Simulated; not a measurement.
Computed results, one entry a study.

**Structural relaxation of Al-Rh Mackay icosahedron of 55 atoms (core-shell)**

The cell holds 55 atoms: 11 Rh and 44 Al. Its edges and angles: a = 21.744 Å, b = 21.744 Å, c = 21.744 Å, α = 90.0°, β = 90.0°, γ = 90.0°. It derives from Al and Rh. Mackay icosahedron of 55 atoms at a = 4.05 A, 12 A of vacuum, the 11 innermost atoms Rh, displaced by a Gaussian of 0.02 A; then relaxed. Vacuum lies along a, b and c.

```
method                          : Kohn-Sham DFT, PBE, PAW (set soft_2), plane waves
program                         : unnamed code
settings of one run             : cutoff 420 eV, 1×1×1 k-mesh, Methfessel-Paxton occupations, smearing width 0.15 eV
cost                            : 3 runs, 2.7 min in all on 8 threads of AMD EPYC 9R45, shared host (the runs of this entry)
notes                           : In doubt: warnings of the run leave room for a lower electronic state (in some of the runs), so energies may not be the lowest and differences between runs may mislead. The program’s warnings: xc potential rough in thin density. The main run has no spin polarisation, so any moments at edges, vacancies or dangling bonds can’t form in it. The electron count is odd and the run has no spin polarisation, so levels at the top are partly filled by construction.
energy change in the relaxation : -212.4 meV/atom
r.m.s. displacement             : 0.386 Å
largest displacement            : 0.715 Å
free energy per atom            : -1710.2270 eV/atom
r.m.s. force component          : 0.00181 eV/Å
wall time of the 3 DFT runs     : 2.7 min
```

Relaxation lowers the energy by 212 meV/atom and moves atoms by 0.39 Å r.m.s.; the r.m.s. force component goes from 0.60 to 0.0018 eV/Å. By the final cutoffs no bond was broken or made. From the first step to the last the energy fell by 11.683 eV, and the largest move was 0.72 Å (Al29).

[Logs are printed without paths, hosts, clocks, repeated set-up lines and the standing remarks that a program may print on its own settings, such as how far it seeks lower states.]

[Hosts, paths, dates, database ids (printed as entryN), source tags and the programs' standing remarks are cut or masked in the printed files.]
